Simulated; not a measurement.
# One crystal, many levels of theory: SnO2 (1T monolayer)

Aim: the gap of SnO2 (1T monolayer) at several levels of theory on one structure, with the time that each takes.

Method: density functionals, hybrids and G0W0, plane waves, PAW.

## Step 1: Set-up

The cell holds 3 atoms: 1 Sn and 2 O. Its edges and angles: a = 3.191 Å, b = 3.191 Å, c = 27.200 Å, α = 90.0°, β = 90.0°, γ = 120.0°. Vacuum lies along c.

The structure was relaxed with PBEsol. The runs that relaxed it are not among those shown. The Coulomb interaction is cut off across the vacuum.

The logs state that the PAW files were generated under PBE.

## Step 2: PBEsol on the 9×9×1 mesh

Levels along a band path and on the mesh show where this functional puts the band edges.

This step: DFT, PBEsol, plane waves, PAW; PAW set soft_1.

Contents of input.yaml:

```yaml
crystal:
  lattice:
    - [3.1913106965, 0.0, 0.0]
    - [-1.5956553482, 2.7637561345, 0.0]
    - [0.0, 0.0, 27.2]
  atoms:
    - { symbol: Sn, position: [0.0, 0.0, 0.5] }
    - { symbol: O, position: [0.3333333333, 0.6666666667, 0.5369635201] }
    - { symbol: O, position: [0.6666666667, 0.3333333333, 0.4630364799] }
  periodic: [true, true, false]
kpoints:
  mp_grid: { grid: [9, 9, 1] }
  band_path:
    path:
      - [0, 0, 0]
      - [0.5, 0, 0]
      - [0.3333333333333, 0.3333333333333, 0]
      - [0, 0, 0]
    npoints: 10
hamiltonian:
  xc: pbesol
  pseudopotentials: { kind: paw, paw: { folder: soft_1 }, xc_functional: pbe }
scf:
  occupations: { method: fermi_dirac, width: 0.02 }
  n_extra_bands: 5
output:
  eigenvalues: true
  write_density: true
  write_potential: true
  elf: true
  volumetric_format: npy
```

On the command line:

```
$ dft run input.yaml --threads 4 --pin off --max-ram 17510MiB --backend cpu --events-out ev --progress --plain --runs-dir out
```

Numbers of over 12 decimals in the logs are rounded to 6 here.

The program printed:

```text
scf.n_extra_bands = 5 over 13 filled bands (N_el = 26.0): the run solves 18 bands
Engine: dft, aarch64-unknown-linux-gnu
Pseudopotentials: kind: paw
Pseudopotential: Sn, paw, valence charge 14, recommended cutoff 420 eV (normal), soft_1/Sn.paw
Pseudopotential: O, paw, valence charge 6, recommended cutoff 420 eV (normal), soft_1/O.paw
Functional definition: PBEsol
  exchange = pbesol_x
  correlation = pbesol_c
Crystal: 3 atoms, lattice volume = 239.904 Å³
Basis set: ecut = 420 eV, 4759 PW (Γ)
Bands: 18, of which v1, the nominal top of the filled ones, is band 13 counted from 1 (12 counted from 0)
Symmetry: 12 space group operations
Space group: P-3m1 (ITA 164), of the structure as read, at distance tolerance 6.2e-5 Å
k-points: 12 of 81
Non-local potential: Sn, projectors of the file, l = 0: 2, l = 1: 2, l = 2: 2, l = 3: 1
Non-local potential: O, projectors of the file, l = 0: 2, l = 1: 2, l = 2: 1
PAW form: soft (Blöchl's): semilocal exchange-correlation on the pseudo side does not see the compensation charge
PAW frozen core: Sn, regenerated for the run's functional, and the local potential with it (the file was generated under x = pbe(κ = 0.804, μ = 0.219515), c = pbe(β = 0.066725))
PAW frozen core: O, regenerated for the run's functional, and the local potential with it (the file was generated under x = pbe(κ = 0.804, μ = 0.219515), c = pbe(β = 0.066725))
PAW one-centre angular grid: Sn, 590 points (default); XC on 64 Gauss nodes
PAW one-centre angular grid: O, 110 points (default); XC on 64 Gauss nodes
Initial density: superposition of atomic densities (neutral atoms: chi_scale 0, normalization atom)
Initial wavefunctions: pseudopotential atomic-orbital guess
Functional: x = pbesol(κ = 0.804, μ = 0.123457), c = pbesol(β = 0.046)
SCF iter   1: F=—  HF=-7073.687965 eV  |F-HF|=—  |Δ(HF+E_count)|=         —  Δρ=5.99e-2  dr2=9.17e0  ethr=3.10e-3  ⟨swp⟩=14.0  Hψ=2028  notcnv=0
preconditioner: auto → none  [insulator: Δε(μ)=4.438 eV  Ē_g=20.005 eV  σ=0.020 eV  W_gap=1.00  n_scr=16 (ndim 8)  ℏωp=12.2 eV  f_vac=0.798  D(μ)=0.00/eV (n_scr^D=0)  ε∞_Penn≈1.4]
SCF iter   2: F=—  HF=-7071.831676 eV  |F-HF|=—  |Δ(HF+E_count)|=    1.86e0  Δρ=4.28e-2  dr2=2.66e0  ethr=3.10e-3  ⟨swp⟩=5.5  Hψ=799  notcnv=0  defer=12
SCF iter   3: F=—  HF=-7071.090460 eV  |F-HF|=—  |Δ(HF+E_count)|=   7.41e-1  Δρ=9.77e-3  dr2=1.06e-1  ethr=3.10e-3  ⟨swp⟩=3.8  Hψ=634  notcnv=0  defer=12
SCF iter   4: F=—  HF=-7071.077599 eV  |F-HF|=—  |Δ(HF+E_count)|=   1.29e-2  Δρ=9.77e-4  dr2=1.71e-3  ethr=4.09e-4  ⟨swp⟩=3.8  Hψ=456  notcnv=0  defer=12
SCF iter   5: F=—  HF=-7071.076776 eV  |F-HF|=—  |Δ(HF+E_count)|=   8.23e-4  Δρ=3.31e-4  dr2=1.08e-4  ethr=6.56e-6  ⟨swp⟩=4.4  Hψ=622  notcnv=0  defer=12
SCF iter   6: F=—  HF=-7071.076775 eV  |F-HF|=—  |Δ(HF+E_count)|=   7.35e-7  Δρ=2.12e-4  dr2=5.83e-5  ethr=4.17e-7  ⟨swp⟩=2.9  Hψ=453  notcnv=0  defer=12
SCF iter   7: F=—  HF=-7071.076749 eV  |F-HF|=—  |Δ(HF+E_count)|=   2.63e-5  Δρ=6.17e-5  dr2=4.63e-6  ethr=2.24e-7  ⟨swp⟩=2.6  Hψ=402  notcnv=0  defer=12
SCF iter   8: F=—  HF=-7071.076747 eV  |F-HF|=—  |Δ(HF+E_count)|=   1.68e-6  Δρ=8.84e-6  dr2=1.33e-7  ethr=1.78e-8  ⟨swp⟩=2.6  Hψ=435  notcnv=0  defer=12
SCF iter   9: F=-7071.076747 eV  HF=-7071.076747 eV  |F-HF|=6.40e-10  |Δ(HF+E_count)|=   4.54e-8  Δρ=8.01e-7  dr2=1.00e-9  ethr=3.85e-10  ⟨swp⟩=16.4  Hψ=1118  notcnv=0
SCF 1 converged in 9 iterations: F = -7071.076747 eV  dr2 = 1.00e-9
[...]
NSCF: frozen V_eff on 31 k-points
WARN: The output density's exchange-correlation potential varies sharply where the density is thin. Do not read a vacuum level from v_tot or v_xc, or from such a field of the output density. On a cell that repeats whose density bears no net charge and no dipole along the vacuum's axis use v_es (v_loc + v_h of the components); under efield.dipole_correction with no amplitude use v_es + v_field, which holds any externa [...]
SCF converged after 9 iterations
Free energy (F): -7071.076747 eV
Harris-Foulkes:  -7071.076747 eV  (|F-HF|=6.40e-10)
Internal energy: -7071.076747 eV  (E = F + TS)
E sigma→0 (E₀):  -7071.076747 eV
Fermi energy:    -6.980464 eV
--- Per-component energies (eV) ---
  E_band       = -505.223082
  E_kinetic    = 506.378021
  E_local      = -42023.279765  (includes V_loc(G=0)·N_el)
  E_nonlocal   = 252.487236
  E_hartree    = 20717.471462
  E_xc         = -265.193915
  E_vxc        = -260.956815  (∫ρ·V_xc dr)
  E_paw        = -4613.332566  (= ΣΔE_a)
  E_vpaw       = -414.795525  (= ΣTr[D̂ρ^β])
  E_aug_tail   = 0.001861  (compensation charges beyond the density's cutoff)
  E_ewald      = 18354.035504
  E_core_change = 0.355415  (= ΣΔE_core)
  E_smearing   = -0.000000  (= −TS)
  E_closure    = 0.000000  (closes the sum)
  Σ components = -7071.076747   (vs F -7071.076747, Δ=0.00e0)
--- Band table (eV; the first three rows and the last of 12) ---
  k-point 0: bands = [... 9 lower, -9.5918, -9.0955, -9.0955, -9.0143, -5.6039, -2.5698, -0.1656 (-0.1815°), -0.1552, ... 1 higher]
  k-point 1: bands = [... 9 lower, -9.9017, -9.4443, -8.9679, -8.7273, -5.0058, -2.1284, 0.0369 (0.0250°), 0.0841, ... 1 higher]
  k-point 2: bands = [... 9 lower, -10.4670, -9.6770, -8.8433, -8.5978, -3.8556, -1.3228, 0.4742 (0.4727°), 0.8343, ... 1 higher]
  k-point 11: bands = [... 9 lower, -12.0165, -11.0427, -8.5486, -8.5486, -1.8729, 1.5980, 2.0405, 2.0405, ... 1 higher]
  ° read free of the cell's end (the report's vacuum.weakly_bound_levels)
```

Run time: 2.4 s. Hardware: 4 threads of Arm Neoverse V1, shared host; peak memory 0.56 GiB.

Numbers from this step:

- filled bands: 13
- gap: 2.796 eV
- valence top at: k = (0.233, 0.233, 0.000)
- conduction bottom at: Γ
- least direct gap: 3.397 eV
- cell height: 27.2 Å
- thickness between outer atoms: 2.011 Å
- ionisation potential (top face): 8.399 eV
- electron affinity (top face): 5.604 eV

Over mesh and path the gap is 2.796 eV, from k = (0.233, 0.233, 0.000) to k = Γ. The least direct gap found is 3.397 eV, at k = (0.050, 0.000, 0.000). On the 9×9×1 mesh alone the same run gives 2.803 eV, so that mesh misses an edge of PBEsol: 2.803 − 2.796 = +0.007 eV. The program's warnings for this run: xc potential rough in thin density.

## Step 3: PBEsol+SOC on the 9×9×1 mesh

This run has two-component orbitals with spin-orbit coupling.

This step: DFT, PBEsol with spin-orbit coupling, plane waves, PAW; PAW set soft_1.

input.yaml, the sections that differ from step 2:

```yaml
hamiltonian:
  xc: pbesol
  pseudopotentials: { kind: paw_fr, paw: { folder: soft_1 }, xc_functional: pbe }
scf:
  occupations: { method: fixed }
  n_extra_bands: 10
magnetization:
  noncollinear: true
  spin_orbit: true
output:
  eigenvalues: true
# crystal, kpoints: as in step 2
```

The program printed:

```text
[...]
non-collinear run that drives no moment, with spin-orbit: no starting moment large enough to seed its density (crystal.atoms[].spin), no starting occupations that ask for one, no magnetisation constraint and no magnetic field, so the semilocal B_xc is pinned to zero
Crystal: 3 atoms, lattice volume = 239.904 Å³
Basis set: ecut = 420 eV, 4759 PW (Γ)
Bands: 36, of which v1, the nominal top of the filled ones, is band 26 counted from 1 (25 counted from 0)
Symmetry: 12 space group operations + 12 with time reversal
[...]
k-points: 12 of 81
Projection manifold: j_resolved (fully-relativistic pseudo-atomic orbitals)
[...]
SCF iter   1: F=—  HF=-7075.759893 eV  |F-HF|=—  |Δ(HF+E_count)|=         —  Δρ=5.99e-2  dr2=9.17e0  dr2_m=0.00e0 (ungated)  ethr=3.10e-3  |M|=0.00e0 ∫|m|=0.00e0 μB  |m|>n=0.0e0 m-floor=0.0e0 τ_xc=0.0e0  β_m=0.30  ⟨swp⟩=7.2  Hψ=1267  notcnv=0  defer=66
[...]
Magnetization: |M| = 0.0000 μB,  M = (+0.0000, +0.0000, +0.0000) μB
Absolute magnetization: 0.0000 μB (∫|m|)
  site 0: m = (+0.0000, +0.0000, +0.0000) μB, |m| = 0.0000 μB  (R = 0.87 Å)
  site 1: m = (+0.0000, +0.0000, +0.0000) μB, |m| = 0.0000 μB  (R = 0.87 Å)
  site 2: m = (+0.0000, +0.0000, +0.0000) μB, |m| = 0.0000 μB  (R = 0.87 Å)
Free energy (F): -7073.158004 eV
[...]
Internal energy: -7073.158004 eV  (E = F + TS)
E sigma→0 (E₀):  -7073.158004 eV
Fermi energy:    -8.406783 eV
[...]
--- Band table (eV; the first three rows and the last of 12) ---
  k-point 0: bands = [... 22 lower, -9.0848, -9.0848, -9.0145, -9.0145, -5.5997, -5.5997, -2.5961, -2.5961, ... 6 higher]
  k-point 1: bands = [... 22 lower, -8.9667, -8.9667, -8.7271, -8.7271, -5.0022, -5.0022, -2.1544, -2.1544, ... 6 higher]
  k-point 2: bands = [... 22 lower, -8.8425, -8.8425, -8.5978, -8.5978, -3.8522, -3.8522, -1.3502, -1.3502, ... 6 higher]
  k-point 11: bands = [... 22 lower, -8.5539, -8.5539, -8.5428, -8.5428, -1.8681, -1.8681, 1.4887, 1.4887, ... 6 higher]
  ° read free of the cell's end (the report's vacuum.weakly_bound_levels)
[key lines of the parts left out:]
SCF converged after 8 iterations
```

Run time: 20 s. Hardware: 4 threads; peak memory 0.95 GiB.

This step gave:

| Item | Value |
| --- | --- |
| filled bands | 26 |
| gap | 2.800 eV |
| valence top at | k = (0.233, 0.233, 0.000) |
| conduction bottom at | Γ |
| least direct gap | 3.400 eV |
| cell height | 27.2 Å |
| thickness between outer atoms | 2.011 Å |
| ionisation potential (top face) | 8.399 eV |
| electron affinity (top face) | 5.600 eV |

Over mesh and path the gap is 2.800 eV, from k = (0.233, 0.233, 0.000) to k = Γ. The least direct gap found is 3.400 eV, at k = (0.050, 0.000, 0.000). On the 9×9×1 mesh alone the same run gives 2.807 eV, so that mesh misses an edge of PBEsol+SOC: 2.807 − 2.800 = +0.007 eV. PBEsol+SOC against PBEsol: 2.800 − 2.796 = +0.004 eV, with the same mesh, set of files (read in its fully relativistic form for the spin-orbit run) and cutoff, and both edges at the same k points.

## Step 4: r2SCAN on the 9×9×1 mesh

r2SCAN is a meta-GGA: it depends on the kinetic-energy density as well as on the density and its gradient.

This step: DFT, r2SCAN, plane waves, PAW; PAW set soft_1.

Contents of input.yaml:

```yaml
crystal:
  lattice:
    - [3.1913106965, 0.0, 0.0]
    - [-1.5956553482, 2.7637561345, 0.0]
    - [0.0, 0.0, 27.2]
  atoms:
    - { symbol: Sn, position: [0.0, 0.0, 0.5] }
    - { symbol: O, position: [0.3333333333, 0.6666666667, 0.5369635201] }
    - { symbol: O, position: [0.6666666667, 0.3333333333, 0.4630364799] }
  periodic: [true, true, false]
kpoints:
  mp_grid: { grid: [9, 9, 1] }
  band_path:
    path:
      - [0.0, 0.0, 0.0]
      - [0.5, 0.0, 0.0]
      - [0.3333333333, 0.3333333333, 0.0]
      - [0.2333333333, 0.2333333333, 0.0]
      - [0.05, 0.0, 0.0]
    npoints: 1
hamiltonian:
  xc: r2scan
  pseudopotentials: { kind: paw, paw: { folder: soft_1 } }
scf:
  occupations: { method: fixed }
  n_extra_bands: 5
output:
  eigenvalues: true
  write_density: true
  write_potential: true
  elf: true
  volumetric_format: npy
```

The program printed:

```text
[...]
Crystal: 3 atoms, lattice volume = 239.904 Å³
Basis set: ecut = 500 eV, 6069 PW (Γ), exchange–correlation on 96×96×800 points (64 copies of the dense FFT grid, shifted against one another)
Bands: 18, of which v1, the nominal top of the filled ones, is band 13 counted from 1 (12 counted from 0)
Symmetry: 12 space group operations
[...]
k-points: 12 of 81
[...]
k-point 1: bands = [... 9 lower, -10.2502, -9.7868, -9.3188, -9.1022, -4.7594, -1.6643 (-1.6643°), 0.3028 (0.2344°), 0.3415, ... 1 higher]
  k-point 2: bands = [... 9 lower, -10.8123, -10.0324, -9.1899, -8.9794, -3.5567, -0.8307 (-0.8307°), 0.8542 (0.8405°), 1.0944, ... 1 higher]
  k-point 11: bands = [... 9 lower, -12.3601, -11.3594, -8.9218, -8.9218, -1.4257, 2.2006, 2.7004, 2.7004, ... 1 higher]
  ° read free of the cell's end (the report's vacuum.weakly_bound_levels)
[key lines of the parts left out:]
SCF converged after 9 iterations
Free energy (F): -7175.561714 eV
Fermi energy:    -8.785291 eV
```

Run time: 4.4 s. Hardware: 4 threads; peak memory 0.9 GiB.

Numbers from this step:

| Property | Result |
| --- | --- |
| gap | 3.409 eV |
| valence top at | k = (0.233, 0.233, 0.000) |
| conduction bottom at | Γ |
| least direct gap | 4.001 eV |
| ionisation potential (top face) | 8.777 eV |
| electron affinity (top face) | 5.368 eV |

Over mesh and listed points the gap is 3.409 eV, from k = (0.233, 0.233, 0.000) to k = Γ. The least direct gap found is 4.001 eV, at k = (0.050, 0.000, 0.000). On the 9×9×1 mesh alone the same run gives 3.417 eV, so that mesh misses an edge of r2SCAN: 3.417 − 3.409 = +0.008 eV. r2SCAN against PBEsol: 3.409 − 2.796 = +0.613 eV. The runs also differ in plane-wave cutoff (420 eV and 500 eV), so how much of this comes from the functional alone is not known. The program's warnings for this run: xc potential rough in thin density.

## Step 5: HSE06 on the 6×6×1 mesh

HSE06 mixes in a quarter of exact exchange at short range.

This step: DFT, HSE06, plane waves, PAW; PAW set soft_1.

Changes to input.yaml since step 4:

```diff
@@ -11,3 +11,3 @@
 kpoints:
-  mp_grid: { grid: [9, 9, 1] }
+  mp_grid: { grid: [6, 6, 1] }
   band_path:
@@ -21,3 +21,3 @@
 hamiltonian:
-  xc: r2scan
+  xc: hse06
   pseudopotentials: { kind: paw, paw: { folder: soft_1 } }
@@ -26,2 +26,3 @@
   n_extra_bands: 5
+  convergence: { dr2_threshold: 1.0e-10 }
 output:
```

The program printed:

```text
[...]
davidson cushion auto → on  (no smearing: the cushion is to keep the highest requested band from converging to the state above it; pin scf.eigensolver.cushion to override)
Crystal: 3 atoms, lattice volume = 239.904 Å³
Basis set: ecut = 420 eV, 4759 PW (Γ)
Bands: 18, of which v1, the nominal top of the filled ones, is band 13 counted from 1 (12 counted from 0)
Symmetry: 12 space group operations
[...]
k-points: 7 of 36
[...]
k-point 0: bands = [... 9 lower, -10.6804, -10.2102, -10.1826, -10.1826, -5.1822, -1.9894, -0.0930, -0.0897, ... 1 higher]
  k-point 1: bands = [... 9 lower, -11.3154, -10.7157, -9.9545, -9.8529, -3.9194, -1.0890, 0.3628, 0.4955, ... 1 higher]
  k-point 2: bands = [... 9 lower, -12.1923, -10.9312, -9.8329, -9.7596, -2.2806, -0.3614, 1.6198, 2.1046, ... 1 higher]
  k-point 6: bands = [... 9 lower, -13.3324, -12.2157, -9.7366, -9.7366, -0.9744, 2.5212, 3.0293, 3.0293, ... 1 higher]
  the weakly bound empty levels are not read free of the cell's end (exact_exchange)
[key lines of the parts left out:]
Free energy (F): -7162.236604 eV
Fermi energy:    -9.627176 eV
```

Elapsed: 41 s, on 4 threads; peak memory 2.6 GiB.

Numbers from this step:

```yaml
gap: 4.416 eV
valence_top_at: k = (0.233, 0.233, 0.000)
conduction_bottom_at: Γ
least_direct_gap: 4.982 eV
ionisation_potential_top_face: 9.599 eV
electron_affinity_top_face: 5.182 eV
exact_exchange_fraction: 0.25
```

Over mesh and listed points the gap is 4.416 eV, from k = (0.233, 0.233, 0.000) to k = Γ. The least direct gap found is 4.982 eV, at k = (0.050, 0.000, 0.000). On the 6×6×1 mesh alone the same run gives 4.445 eV, so that mesh misses an edge of HSE06: 4.445 − 4.416 = +0.029 eV. HSE06 against PBEsol: 4.416 − 2.796 = +1.620 eV. The runs also differ in mesh (9×9×1 and 6×6×1), so how much of this comes from the functional alone is not known. The program's warnings for this run: xc potential rough in thin density.

## Step 6: PBE0 on the 6×6×1 mesh

PBE0 mixes in a quarter of exact exchange at all distances.

This step: DFT, PBE0, plane waves, PAW; PAW set soft_1.

Changes to input.yaml since step 5:

```diff
@@ -21,3 +21,3 @@
 hamiltonian:
-  xc: hse06
+  xc: pbe0
   pseudopotentials: { kind: paw, paw: { folder: soft_1 } }
@@ -26,8 +26,3 @@
   n_extra_bands: 5
-  convergence: { dr2_threshold: 1.0e-10 }
 output:
   eigenvalues: true
-  write_density: true
-  write_potential: true
-  elf: true
-  volumetric_format: npy
```

The program printed:

```text
[...]
Crystal: 3 atoms, lattice volume = 239.904 Å³
Basis set: ecut = 420 eV, 4759 PW (Γ)
Bands: 18, of which v1, the nominal top of the filled ones, is band 13 counted from 1 (12 counted from 0)
Symmetry: 12 space group operations
[...]
k-points: 7 of 36
[...]
SCF iter   4: F=-7158.601798 eV  HF=-7158.602251 eV  |F-HF|=4.52e-4  |Δ(HF+E_count)|=   8.15e-3  Δρ=7.30e-4  dr2=5.93e-4  ethr=4.27e-4  ⟨swp⟩=2.1  Hψ=601  notcnv=0  defer=1
[...]
k-point 0: bands = [... 9 lower, -11.0755, -10.6238, -10.5807, -10.5807, -4.8468, -1.6364, 0.0402, 0.0411, ... 1 higher]
  k-point 1: bands = [... 9 lower, -11.7182, -11.1235, -10.3513, -10.2610, -3.5637, -0.7338, 0.5237, 0.6266, ... 1 higher]
  k-point 2: bands = [... 9 lower, -12.6012, -11.3459, -10.2323, -10.1694, -1.9062, -0.0054, 1.8824, 2.2436, ... 1 higher]
  k-point 6: bands = [... 9 lower, -13.7532, -12.6351, -10.1459, -10.1459, -0.5883, 2.8946, 3.4110, 3.4110, ... 1 higher]
  the weakly bound empty levels are not read free of the cell's end (exact_exchange)
[key lines of the parts left out:]
Free energy (F): -7161.668689 eV
Fermi energy:    -10.035296 eV
```

Wall time 40 s (4 threads); peak memory 2.6 GiB.

Numbers from this step:

```
gap                             : 5.160 eV
valence top at                  : k = (0.233, 0.233, 0.000)
conduction bottom at            : Γ
least direct gap                : 5.724 eV
ionisation potential (top face) : 10.01 eV
electron affinity (top face)    : 4.847 eV
exact-exchange fraction         : 0.25
```

Over mesh and listed points the gap is 5.160 eV, from k = (0.233, 0.233, 0.000) to k = Γ. The least direct gap found is 5.724 eV, at k = (0.050, 0.000, 0.000). On the 6×6×1 mesh alone the same run gives 5.189 eV, so that mesh misses an edge of PBE0: 5.189 − 5.160 = +0.029 eV. PBE0 against HSE06: 5.160 − 4.416 = +0.744 eV, with the same mesh, files and cutoff, and both edges at the same k points.

[end of part 1 of 2]

[Paths, hosts, dates, memory and timing lines, banners, echoed tables and standing remarks are left out of the program output.]

[Logs are printed without paths, hosts, clocks, repeated set-up lines and the standing remarks that a program may print on its own settings, such as how far it seeks lower states.]

[Runs of the session that timed out or met a known fault of the program may be left out.]

[Cells called generated may have been cut or substituted from an entry of the Crystallography Open Database or the Materials Project.]

[Hosts, paths, dates, database ids (printed as entryN), source tags and the programs' standing remarks are cut or masked in the printed files.]
